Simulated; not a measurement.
**Honeycomb GeSe monolayer in a perpendicular field**

Aim: how the honeycomb GeSe monolayer screens a field along its normal, and what the field does to its bands. A positive field points along +c.

Calculated with an electronic-structure code; plane-wave DFT, r2SCAN-D4, built-in PAW, in the first sound run; inputs show where later runs differ.

## Step 1: Starting point

The cell holds 2 atoms: 1 Se and 1 Ge. Cell: a = 3.670 Å, b = 3.670 Å, c = 33.950 Å, α = 90.0°, β = 90.0°, γ = 120.0°. Vacuum lies along c.

## Step 2: Relaxation

The starting cell is a guess, so the in-plane lattice and the atoms are relaxed first, with the slab cut off from its images along the normal.

input.yaml

```yaml
crystal:
  lattice:
    - [3.67, 0.0, 0.0]
    - [-1.835, 3.1783132319, 0.0]
    - [0.0, 0.0, 33.9500000013]
  atoms:
    - { symbol: Se, position: [0.6666666667, 0.3333333333, 0.4786450663] }
    - { symbol: Ge, position: [0.3333333333, 0.6666666667, 0.5213549337] }
  periodic: [true, true, false]
kpoints:
  mp_grid: { grid: [12, 12, 1] }
hamiltonian:
  xc: r2scan
  dispersion: d4
scf:
  occupations: { method: fermi_dirac, width: 0.05 }
  convergence: { dr2_threshold: 1.0e-09 }
relax:
  f_tol: 0.004
  max_steps: 90
  cell: {}
output:
  write_potential: true
  write_density: true
  volumetric_format: npy
```

The run is started by

```
$ dft run input.yaml --threads 4 --pin off --max-ram 6144MiB --backend cpu --events-out ev --progress --plain --runs-dir out
```

Numbers of over 12 decimals in the logs are rounded to 6 here.

Log:

```text
Warning: relax.cell: scf.convergence.dr2_threshold = 1e-9 eV is looser than the 1.52552392257e-10 eV advised for a relaxation that steers and ends on the stress (1e-10 eV for each atom of the cell: 2, times the square of relax.cell.stress_2d_tol = 0.05 N/m over 11.4 Å (the atoms' height at the walk's start and 5 Å past either face), 4.367e-2 GPa, over a crystal's default 0.05). What an SCF threshold leaves in a stress goes as its square root, and in the free energy as the threshold itself, and one threshold admits the most on a small cell: [figures from the program's tests cut] Set scf.convergence.dr2_threshold to 1.52552392257e-10 eV or tighter. [rest of the remark cut]
Engine: dft, aarch64-unknown-linux-gnu
Pseudopotentials: kind: paw
Pseudopotential: Se, paw, valence charge 16, recommended cutoff 500 eV (meta_gga), Se.paw
Pseudopotential: Ge, paw, valence charge 14, recommended cutoff 500 eV (meta_gga), Ge.paw
Functional definition: r2SCAN
  parameter k0 = 0.174
  parameter k1 = 0.065
  parameter a1 = 4.9479
  exchange = r2scan_x(k0 = k0, k1 = k1, a1 = a1)
  correlation = r2scan_c
Crystal: 2 atoms, lattice volume = 396.007 Å³
Basis set: ecut = 500 eV, 10131 PW (Γ), exchange–correlation on 108×108×1000 points (64 copies of the dense FFT grid, shifted against one another)
Bands: 19, of which v1, the nominal top of the filled ones, is band 15 counted from 1 (14 counted from 0)
Symmetry: 6 space group operations
Space group: P3m1 (ITA 156), of the structure as read, at distance tolerance 7.3e-5 Å
k-points: 19 of 144 (time reversal used)
Non-local potential: Se, projectors of the file, l = 0: 2, l = 1: 2, l = 2: 3, l = 3: 1
Non-local potential: Ge, projectors of the file, l = 0: 2, l = 1: 2, l = 2: 3, l = 3: 1
PAW form: soft (Blöchl's): semilocal exchange-correlation on the pseudo side does not see the compensation charge
PAW frozen core: Se, regenerated for the run's functional (the file was generated under x = pbe(κ = 0.804, μ = 0.219515), c = pbe(β = 0.066725))
PAW frozen core: Ge, regenerated for the run's functional (the file was generated under x = pbe(κ = 0.804, μ = 0.219515), c = pbe(β = 0.066725))
PAW one-centre angular grid: Se, 590 points (default); XC on 160 Gauss nodes
PAW one-centre angular grid: Ge, 590 points (default); XC on 160 Gauss nodes
Initial density: superposition of atomic densities (neutral atoms: chi_scale 0, normalization atom), corrected by the library's trained network
Initial wavefunctions: pseudopotential atomic-orbital guess
Functional: x = r2scan, c = r2scan; τ floored in thin density (d = 2e-4 eV/Å³)
SCF iter   1: F=—  HF=-9781.429668 eV  |F-HF|=—  |Δ(HF+E_count)|=         —  Δρ=1.81e-3  dr2=1.31e-2  dr2_τ=3.48e-3  ethr=1.77e-3  ⟨swp⟩=9.8  Hψ=2361  notcnv=0
preconditioner: auto → Resta (q_TF=auto, 1.775 Å⁻¹)  ε∞=1.3  [insulator: Δε(μ)=2.642 eV  Ē_g=10.004 eV  σ=0.050 eV  W_gap=1.00  n_scr=18 (ndim 8)  ℏωp=5.9 eV  f_vac=0.832  D(μ)=0.00/eV (n_scr^D=0)  ε∞_Penn≈1.3  vacuum switching on, ρ_ref=7.3e-3 e/Å³]
SCF iter   2: F=—  HF=-9781.432944 eV  |F-HF|=—  |Δ(HF+E_count)|=   3.28e-3  Δρ=6.84e-4  dr2=3.92e-3  dr2_τ=3.55e-5  ethr=4.37e-5  ⟨swp⟩=4.3  Hψ=1056  notcnv=0
SCF iter   3: F=—  HF=-9781.434592 eV  |F-HF|=—  |Δ(HF+E_count)|=   1.65e-3  Δρ=5.16e-4  dr2=7.34e-3  dr2_τ=6.16e-5  ethr=1.31e-5  ⟨swp⟩=4.1  Hψ=748  notcnv=0
SCF iter   4: F=—  HF=-9781.433877 eV  |F-HF|=—  |Δ(HF+E_count)|=   7.15e-4  Δρ=2.57e-4  dr2=5.78e-4  dr2_τ=5.14e-6  ethr=1.31e-5  ⟨swp⟩=2.5  Hψ=489  notcnv=0
SCF iter   5: F=—  HF=-9781.434189 eV  |F-HF|=—  |Δ(HF+E_count)|=   3.12e-4  Δρ=7.36e-5  dr2=2.52e-5  dr2_τ=3.07e-7  ethr=1.93e-6  ⟨swp⟩=2.4  Hψ=510  notcnv=0
SCF iter   6: F=—  HF=-9781.434254 eV  |F-HF|=—  |Δ(HF+E_count)|=   6.48e-5  Δρ=1.39e-5  dr2=8.11e-7  dr2_τ=1.55e-8  ethr=8.38e-8  ⟨swp⟩=3.1  Hψ=594  notcnv=0
SCF iter   7: F=—  HF=-9781.434248 eV  |F-HF|=—  |Δ(HF+E_count)|=   5.45e-6  Δρ=3.21e-6  dr2=4.08e-8  dr2_τ=1.18e-9  ethr=2.70e-9  ⟨swp⟩=3.0  Hψ=628  notcnv=0
SCF iter   8: F=—  HF=-9781.434249 eV  |F-HF|=—  |Δ(HF+E_count)|=   4.21e-7  Δρ=5.35e-7  dr2=1.61e-9  dr2_τ=4.75e-11  ethr=1.36e-10  ⟨swp⟩=3.1  Hψ=643  notcnv=0
SCF iter   9: F=-9781.434249 eV  HF=-9781.434249 eV  |F-HF|=2.33e-10  |Δ(HF+E_count)|=   5.10e-9  Δρ=1.13e-7  dr2=5.38e-11  dr2_τ=1.20e-12  ethr=3.33e-12  ⟨swp⟩=10.1  Hψ=2150  notcnv=0
SCF 1 converged in 9 iterations: F = -9781.434249 eV  dr2 = 5.38e-11
  greatest PAW one-centre occupation: 1.000 electrons in one spin orbital (limit 2), on the Se atom at site 0 (counted from 0), in its partial waves of l = 2
relax step   1: F+E_penalty+E_count = -9781.43424872 eV  Δ(F+E_penalty+E_count) = +0.000e0 eV  max|allowed force component| = 3.778e-1 eV/Å  Δτ_max = 0.0000 Å  P = -0.914 N/m  Ω = 396.007 Å³  fix = [c, alpha, beta]  reactions: c -0.000 N/m  (9 SCF iters, accepted)
Crystal: 2 atoms, lattice volume = 393.014 Å³
Basis set: ecut = 500 eV, 10059 PW (Γ), exchange–correlation on 108×108×1000 points (64 copies of the dense FFT grid, shifted against one another)
Initial density: handed on by an earlier stage of this run
Initial wavefunctions: those handed on with the density
iter 1 solved again at ethr=9.11e-5 eV; its pass at ethr=3.10e-3 eV (dr2=2.73e-2 eV) is discarded
SCF iter   1: F=—  HF=-9781.429910 eV  |F-HF|=—  |Δ(HF+E_count)|=         —  Δρ=1.15e-3  dr2=2.72e-2  dr2_τ=7.05e-3  ethr=9.11e-5  ⟨swp⟩=1.9  Hψ=1947  notcnv=0
preconditioner: auto → Resta (q_TF=auto, 1.777 Å⁻¹)  ε∞=1.3  [insulator: Δε(μ)=2.528 eV  Ē_g=10.230 eV  σ=0.050 eV  W_gap=1.00  n_scr=18 (ndim 8)  ℏωp=5.9 eV  f_vac=0.835  D(μ)=0.00/eV (n_scr^D=0)  ε∞_Penn≈1.3  vacuum switching on, ρ_ref=7.6e-3 e/Å³]
SCF iter   2: F=—  HF=-9781.446252 eV  |F-HF|=—  |Δ(HF+E_count)|=   1.63e-2  Δρ=1.51e-3  dr2=6.29e-2  dr2_τ=4.75e-4  ethr=9.07e-5  ⟨swp⟩=5.2  Hψ=1019  notcnv=0  recentre
SCF iter   3: F=—  HF=-9781.437681 eV  |F-HF|=—  |Δ(HF+E_count)|=   8.57e-3  Δρ=5.80e-4  dr2=1.94e-3  dr2_τ=8.16e-6  ethr=9.07e-5  ⟨swp⟩=4.6  Hψ=917  notcnv=0
SCF iter   4: F=—  HF=-9781.437603 eV  |F-HF|=—  |Δ(HF+E_count)|=   7.82e-5  Δρ=1.39e-4  dr2=1.18e-4  dr2_τ=3.77e-6  ethr=6.47e-6  ⟨swp⟩=3.1  Hψ=589  notcnv=0
SCF iter   5: F=—  HF=-9781.437610 eV  |F-HF|=—  |Δ(HF+E_count)|=   7.09e-6  Δρ=4.43e-5  dr2=4.75e-6  dr2_τ=1.46e-7  ethr=3.93e-7  ⟨swp⟩=2.7  Hψ=576  notcnv=0
SCF iter   6: F=—  HF=-9781.437615 eV  |F-HF|=—  |Δ(HF+E_count)|=   4.78e-6  Δρ=9.80e-6  dr2=2.96e-7  dr2_τ=1.23e-8  ethr=1.58e-8  ⟨swp⟩=2.9  Hψ=685  notcnv=0
SCF iter   7: F=—  HF=-9781.437606 eV  |F-HF|=—  |Δ(HF+E_count)|=   9.37e-6  Δρ=2.70e-6  dr2=2.49e-8  dr2_τ=3.33e-10  ethr=9.87e-10  ⟨swp⟩=2.7  Hψ=570  notcnv=0
[...]
preconditioner: auto → Resta (q_TF=auto, 1.779 Å⁻¹)  ε∞=1.3  [insulator: Δε(μ)=2.601 eV  Ē_g=10.253 eV  σ=0.050 eV  W_gap=1.00  n_scr=18 (ndim 8)  ℏωp=5.9 eV  f_vac=0.834  D(μ)=0.00/eV (n_scr^D=0)  ε∞_Penn≈1.3  vacuum switching on, ρ_ref=7.6e-3 e/Å³]
SCF iter   2: F=—  HF=-9781.447588 eV  |F-HF|=—  |Δ(HF+E_count)|=   1.85e-3  Δρ=6.63e-4  dr2=1.07e-2  dr2_τ=8.61e-5  ethr=1.67e-5  ⟨swp⟩=3.6  Hψ=681  notcnv=0
SCF iter   3: F=—  HF=-9781.446228 eV  |F-HF|=—  |Δ(HF+E_count)|=   1.36e-3  Δρ=2.89e-4  dr2=2.94e-4  dr2_τ=3.55e-6  ethr=1.67e-5  ⟨swp⟩=2.9  Hψ=503  notcnv=0
SCF iter   4: F=—  HF=-9781.446264 eV  |F-HF|=—  |Δ(HF+E_count)|=   3.64e-5  Δρ=8.39e-5  dr2=1.81e-5  dr2_τ=2.70e-7  ethr=9.80e-7  ⟨swp⟩=2.7  Hψ=588  notcnv=0
SCF iter   5: F=—  HF=-9781.446274 eV  |F-HF|=—  |Δ(HF+E_count)|=   9.95e-6  Δρ=1.81e-5  dr2=7.81e-7  dr2_τ=2.58e-8  ethr=6.05e-8  ⟨swp⟩=2.6  Hψ=609  notcnv=0
SCF iter   6: F=—  HF=-9781.446266 eV  |F-HF|=—  |Δ(HF+E_count)|=   7.95e-6  Δρ=3.51e-6  dr2=5.54e-8  dr2_τ=8.54e-10  ethr=2.60e-9  ⟨swp⟩=3.1  Hψ=619  notcnv=0
SCF iter   7: F=—  HF=-9781.446266 eV  |F-HF|=—  |Δ(HF+E_count)|=   5.47e-8  Δρ=7.77e-7  dr2=1.36e-9  dr2_τ=3.50e-11  ethr=1.85e-10  ⟨swp⟩=2.6  Hψ=606  notcnv=0
SCF iter   8: F=-9781.446266 eV  HF=-9781.446266 eV  |F-HF|=3.51e-10  |Δ(HF+E_count)|=   1.46e-9  Δρ=2.60e-7  dr2=2.29e-10  dr2_τ=4.47e-12  ethr=3.33e-12  ⟨swp⟩=10.8  Hψ=2273  notcnv=0
SCF 3 converged in 8 iterations: F = -9781.446266 eV  dr2 = 2.29e-10
relax step   3: F+E_penalty+E_count = -9781.44626610 eV  Δ(F+E_penalty+E_count) = -8.660e-3 eV  max|allowed force component| = 1.394e-2 eV/Å  Δτ_max = 0.0187 Å  P = -0.298 N/m  Ω = 390.259 Å³  energy of the carried Pulay correction = +1.125e-4 eV  fix = [c, alpha, beta]  reactions: c -0.000 N/m  (8 SCF iters, accepted)
[...]
relax step   4: F+E_penalty+E_count = -9781.44752926 eV  Δ(F+E_penalty+E_count) = -1.263e-3 eV  max|allowed force component| = 2.213e-2 eV/Å  Δτ_max = 0.0038 Å  P = -0.136 N/m  Ω = 387.185 Å³  energy of the carried Pulay correction = +1.734e-4 eV  fix = [c, alpha, beta]  reactions: c -0.000 N/m  (7 SCF iters, accepted)
[...]
relax step   5: F+E_penalty+E_count = -9781.44779275 eV  Δ(F+E_penalty+E_count) = -2.635e-4 eV  max|allowed force component| = 5.632e-3 eV/Å  Δτ_max = 0.0006 Å  P = -0.004 N/m  Ω = 385.321 Å³  energy of the carried Pulay correction = +2.105e-4 eV  fix = [c, alpha, beta]  reactions: c -0.000 N/m  (7 SCF iters, accepted)
[...]
relax step   6: F+E_penalty+E_count = -9781.44779398 eV  Δ(F+E_penalty+E_count) = -1.229e-6 eV  max|allowed force component| = 2.257e-3 eV/Å  Δτ_max = 0.0004 Å  P = +0.002 N/m  Ω = 385.319 Å³  energy of the carried Pulay correction = +2.106e-4 eV  fix = [c, alpha, beta]  reactions: c +0.000 N/m  (5 SCF iters, accepted)
Initial wavefunctions: pseudopotential atomic-orbital guess (no wavefunctions were taken with the density)
iter 1 solved again at ethr=3.28e-7 eV; its pass at ethr=3.10e-3 eV (dr2=9.85e-5 eV) is discarded
SCF iter   1: F=—  HF=-9781.447605 eV  |F-HF|=—  |Δ(HF+E_count)|=         —  Δρ=6.83e-6  dr2=3.39e-8  dr2_τ=1.30e-7  ethr=3.28e-7  ⟨swp⟩=5.1  Hψ=3603  notcnv=0
eigensolver tolerance schedule: the retry pair's looser diagonalisation over-reported the residual by 2903.58 of it (diagonalisation noise at 0.44 of the residual, at the tolerance the schedule requests for it); recorded, not acted on — ethr = c·dr2/N_el stays at c = 1.0e-1
SCF iter   2: F=—  HF=-9781.447597 eV  |F-HF|=—  |Δ(HF+E_count)|=   8.07e-6  Δρ=4.02e-6  dr2=2.08e-8  dr2_τ=2.92e-9  ethr=1.13e-10  ⟨swp⟩=4.1  Hψ=903  notcnv=0
SCF iter   3: F=—  HF=-9781.447597 eV  |F-HF|=—  |Δ(HF+E_count)|=   4.70e-8  Δρ=1.62e-6  dr2=6.29e-8  dr2_τ=5.85e-10  ethr=6.93e-11  ⟨swp⟩=3.3  Hψ=695  notcnv=0
SCF iter   4: F=—  HF=-9781.447597 eV  |F-HF|=—  |Δ(HF+E_count)|=   5.32e-9  Δρ=9.53e-7  dr2=1.31e-8  dr2_τ=1.82e-10  ethr=6.93e-11  ⟨swp⟩=2.0  Hψ=439  notcnv=0
SCF iter   5: F=-9781.447597 eV  HF=-9781.447597 eV  |F-HF|=3.89e-10  |Δ(HF+E_count)|=  6.82e-10  Δρ=3.36e-7  dr2=6.13e-10  dr2_τ=1.40e-11  ethr=3.33e-12  ⟨swp⟩=13.8  Hψ=2949  notcnv=0
SCF 7 converged in 5 iterations: F = -9781.447597 eV  dr2 = 6.13e-10
relax step   7: F+E_penalty+E_count = -9781.44759678 eV  Δ(F+E_penalty+E_count) = +1.972e-4 eV  max|allowed force component| = 2.231e-3 eV/Å  Δτ_max = 0.0000 Å  P = +0.000 N/m  Ω = 385.319 Å³  fix = [c, alpha, beta]  reactions: c +0.000 N/m  stress off target by 2.76e-4 N/m on what of the cell is left free  SCF on the basis re-selected at this cell (its energy is not comparable with the rows above)  (5 SCF iters)
basis re-selected at this cell: Δ(F+E_penalty+E_count) = +1.972e-4 eV, ΔP = -0.001 N/m vs the last step (what re-selecting the basis moved, of the pressure what is left beyond the Pulay correction that the steps carried, after the strain that the cell walked since its last selection, with what the two solves' SCF thresholds leave and, on support functions, any second-order correction that the steps lacked; it is no m [...]
WARN: The output density's exchange-correlation potential varies sharply where the density is thin. Do not read a vacuum level from v_tot or v_xc, or from such a field of the output density. On a cell that repeats whose density bears no net charge and no dipole along the vacuum's axis use v_es (v_loc + v_h of the components); under efield.dipole_correction with no amplitude use v_es + v_field, which holds any externa [...]
SCF converged after 5 iterations
Free energy (F): -9781.447597 eV
Harris-Foulkes:  -9781.447597 eV  (|F-HF|=3.89e-10)
Internal energy: -9781.447597 eV  (E = F + TS)
E sigma→0 (E₀):  -9781.447597 eV
Fermi energy:    -4.769723 eV
--- Per-component energies (eV) ---
  E_band       = -950.605631
  E_kinetic    = 227.446227
  E_local      = -58630.471530  (includes V_loc(G=0)·N_el)
  E_nonlocal   = -178.896849
  E_hartree    = 28952.797609
  E_xc         = -166.464275
  E_vxc        = -172.719899  (∫ρ·V_xc dr)
  E_paw        = -3954.949416  (= ΣΔE_a)
  E_vpaw       = -110.957193  (= ΣTr[D̂ρ^β])
  E_aug_tail   = -0.000199  (compensation charges beyond the density's cutoff)
  E_vtau       = 9.397751  (kinetic-family band-sum trace: ∫τ·v_τ [+ j·A + Jᵃ·Aᵃ] dr)
  E_ewald      = 23972.073299
  E_disp       = -0.131926  (pairwise vdW)
  E_core_change = -2.850536  (= ΣΔE_core)
  E_smearing   = -0.000000  (= −TS)
  E_closure    = 0.000000  (closes the sum)
  Σ components = -9781.447597   (vs F -9781.447597, Δ=0.00e0)
--- Forces (eV/Å), atoms counted from 1 ---
  atom   1  Se    -0.00000000     0.00000000    -0.00222818
  atom   2  Ge     0.00000000     0.00000000     0.00223358
  max |Σ_I F_I| component: 5.40e-6 eV/Å
--- 2D stress c σ (N/m, compression-positive) ---
        0.000276       0.000000      -0.000000
        0.000000       0.000276       0.000000
       -0.000000       0.000000       0.000000
  P = ½ c Tr σ = 0.0003 N/m
--- Band table (eV; the first three rows and the last of 19) ---
  k-point 0: bands = [... 11 lower, -12.6394, -6.3681, -6.2452, -6.2452, -2.9844, -1.1040, -1.1040, -0.1785]
  k-point 1: bands = [... 11 lower, -12.6108, -6.9396, -6.3903, -6.2589, -2.5745, -1.2925 (-1.2925°), -0.9659, -0.0579]
  k-point 2: bands = [... 11 lower, -12.5646, -8.0712, -6.7405, -6.1763, -2.6760, -1.0196 (-1.0196°), -0.6902, 0.2817]
  k-point 18: bands = [... 11 lower, -13.6232, -10.0574, -8.3263, -7.0272, -3.2754, -1.0081, -0.2835, 3.2277]
  ° read free of the cell's end (the report's vacuum.weakly_bound_levels)
--- Relaxed structure (6 steps of the walk, 6 accepted, 1 SCFs on fresh bases) ---
  F+E_penalty+E_count = -9781.44759678 eV   max|allowed force component| = 2.231e-3 eV/Å   (the final SCF, on the basis selected at the relaxed cell)
  cell:  # Å, volume = 385.3195 Å³
    - [3.620139, -3.690443903338642e-18, 0]
    - [-1.810070, 3.135132, 0]
    - [0, 0, 33.9500000013]
  atoms:
    - { symbol: Se, position: [0.666667, 0.333333, 0.478958] }
    - { symbol: Ge, position: [0.333333, 0.666667, 0.521042] }
```

Run time: 55 s. Hardware: 4 threads of Arm Neoverse V1, shared host; peak memory 1.3 GiB; 3.5 min of CPU time.

Relaxation path:

```csv
step,energy less that of the first step (eV),largest force component (eV/Å),volume (Å³)
1,0.0000,0.3778,396.01
2,-0.0034,0.3825,393.01
3,-0.0120,0.0139,390.26
4,-0.0133,0.0221,387.18
5,-0.0135,0.0056,385.32
6,-0.0135,0.0023,385.32
7*,-0.0133,0.0022,385.32
```

Relaxation steps marked * repeat the geometry before them on a plane-wave basis chosen anew for their cell, so energy and pressure can jump there.

The run keeps the 6 symmetry operations that it works with, so distortions that break them were not tested.

```csv
cell as run,before,after,change
a (Å),3.670,3.620,-1.4 %
b (Å),3.670,3.620,-1.4 %
```

The atoms that moved most (Å, along periodic axes as changes of fractional coordinates times the final cell, across vacuum about the mean position):

```csv
atom,dx,dy,dz,length
Se1,0.000,0.000,0.011,0.011
Ge2,0.000,0.000,-0.011,0.011
```

Final coordinates:

```xyz
2
Lattice="3.6201 0.0000 0.0000 -1.8101 3.1351 0.0000 0.0000 0.0000 33.9500" Properties=species:S:1:pos:R:3
Se    1.8101    1.0450   16.2606
Ge    0.0000    2.0901   17.6894
```

This step gave:

```
gap on the k-mesh : 2.649 eV
```

The lattice constant a goes from 3.670 to 3.620 Å.

(Part 1 of 4 ends here.)

[Logs are printed without paths, hosts, clocks, repeated set-up lines and the standing remarks that a program may print on its own settings, such as how far it seeks lower states.]

[Hosts, paths, dates, database ids (printed as entryN), source tags and the programs' standing remarks are cut or masked in the printed files.]

[Maps of the electrostatic potential energy from the program leave out the sawtooth potential of an applied field or a dipole correction, so their vacuum need not be flat; planar profiles and work functions include it.]
